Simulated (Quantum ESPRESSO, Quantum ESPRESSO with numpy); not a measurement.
```
! title: CaO: band edges, effective masses and transport
! method: DFT PBEsol, scalar-relativistic, plane waves, GBRV ultrasoft pseudopotentials
! program: Quantum ESPRESSO 7.5 and Quantum ESPRESSO with numpy post-processing
! settings of one run: cutoff 45 Ry, 8×8×8 k-mesh, fixed occupations, SCF threshold 1.00e-11 Ry
! cost: 6 runs, 28 s in all on 4 MPI ranks of Arm Neoverse V2, shared host (the runs of this entry)
! notes: Semilocal functionals usually give gaps that are too small, and light masses that are too light along with them. Without spin–orbit coupling the valence top is threefold; the coupling would split off one band and change the heavy-hole masses.
! gap: 3.550 eV, indirect
! valence-band maximum: Γ
! conduction-band minimum: X
! electron masses (mₑ): 0.42, 0.42, 1.39
! electron valleys: 3
! hole masses along [100], from the top branch down (mₑ): 2.78, 2.78, 0.339
! hole masses along [111], from the top branch down (mₑ): 1.28, 1.28, 0.475
! Seebeck coefficient at 300 K, n-type 1e19 cm⁻³ (x, y, z): -330, -330, -330 µV/K
! Seebeck coefficient at 300 K, p-type 1e19 cm⁻³ (x, y, z): 455, 455, 455 µV/K
CELL_PARAMETERS angstrom
0.00000 2.38364 2.38364
2.38364 0.00000 2.38364
2.38364 2.38364 0.00000
ATOMIC_POSITIONS crystal
Ca 0.00000 0.00000 0.00000
O 0.50000 0.50000 0.50000
```

[Launcher and loader lines and one remark on files are left out of these logs.]

[Logs are printed without paths, hosts, clocks, repeated set-up lines and the standing remarks that a program may print on its own settings, such as how far it seeks lower states.]

[Hosts, paths, dates, database ids (printed as entryN), source tags and the programs' standing remarks are cut or masked in the printed files.]
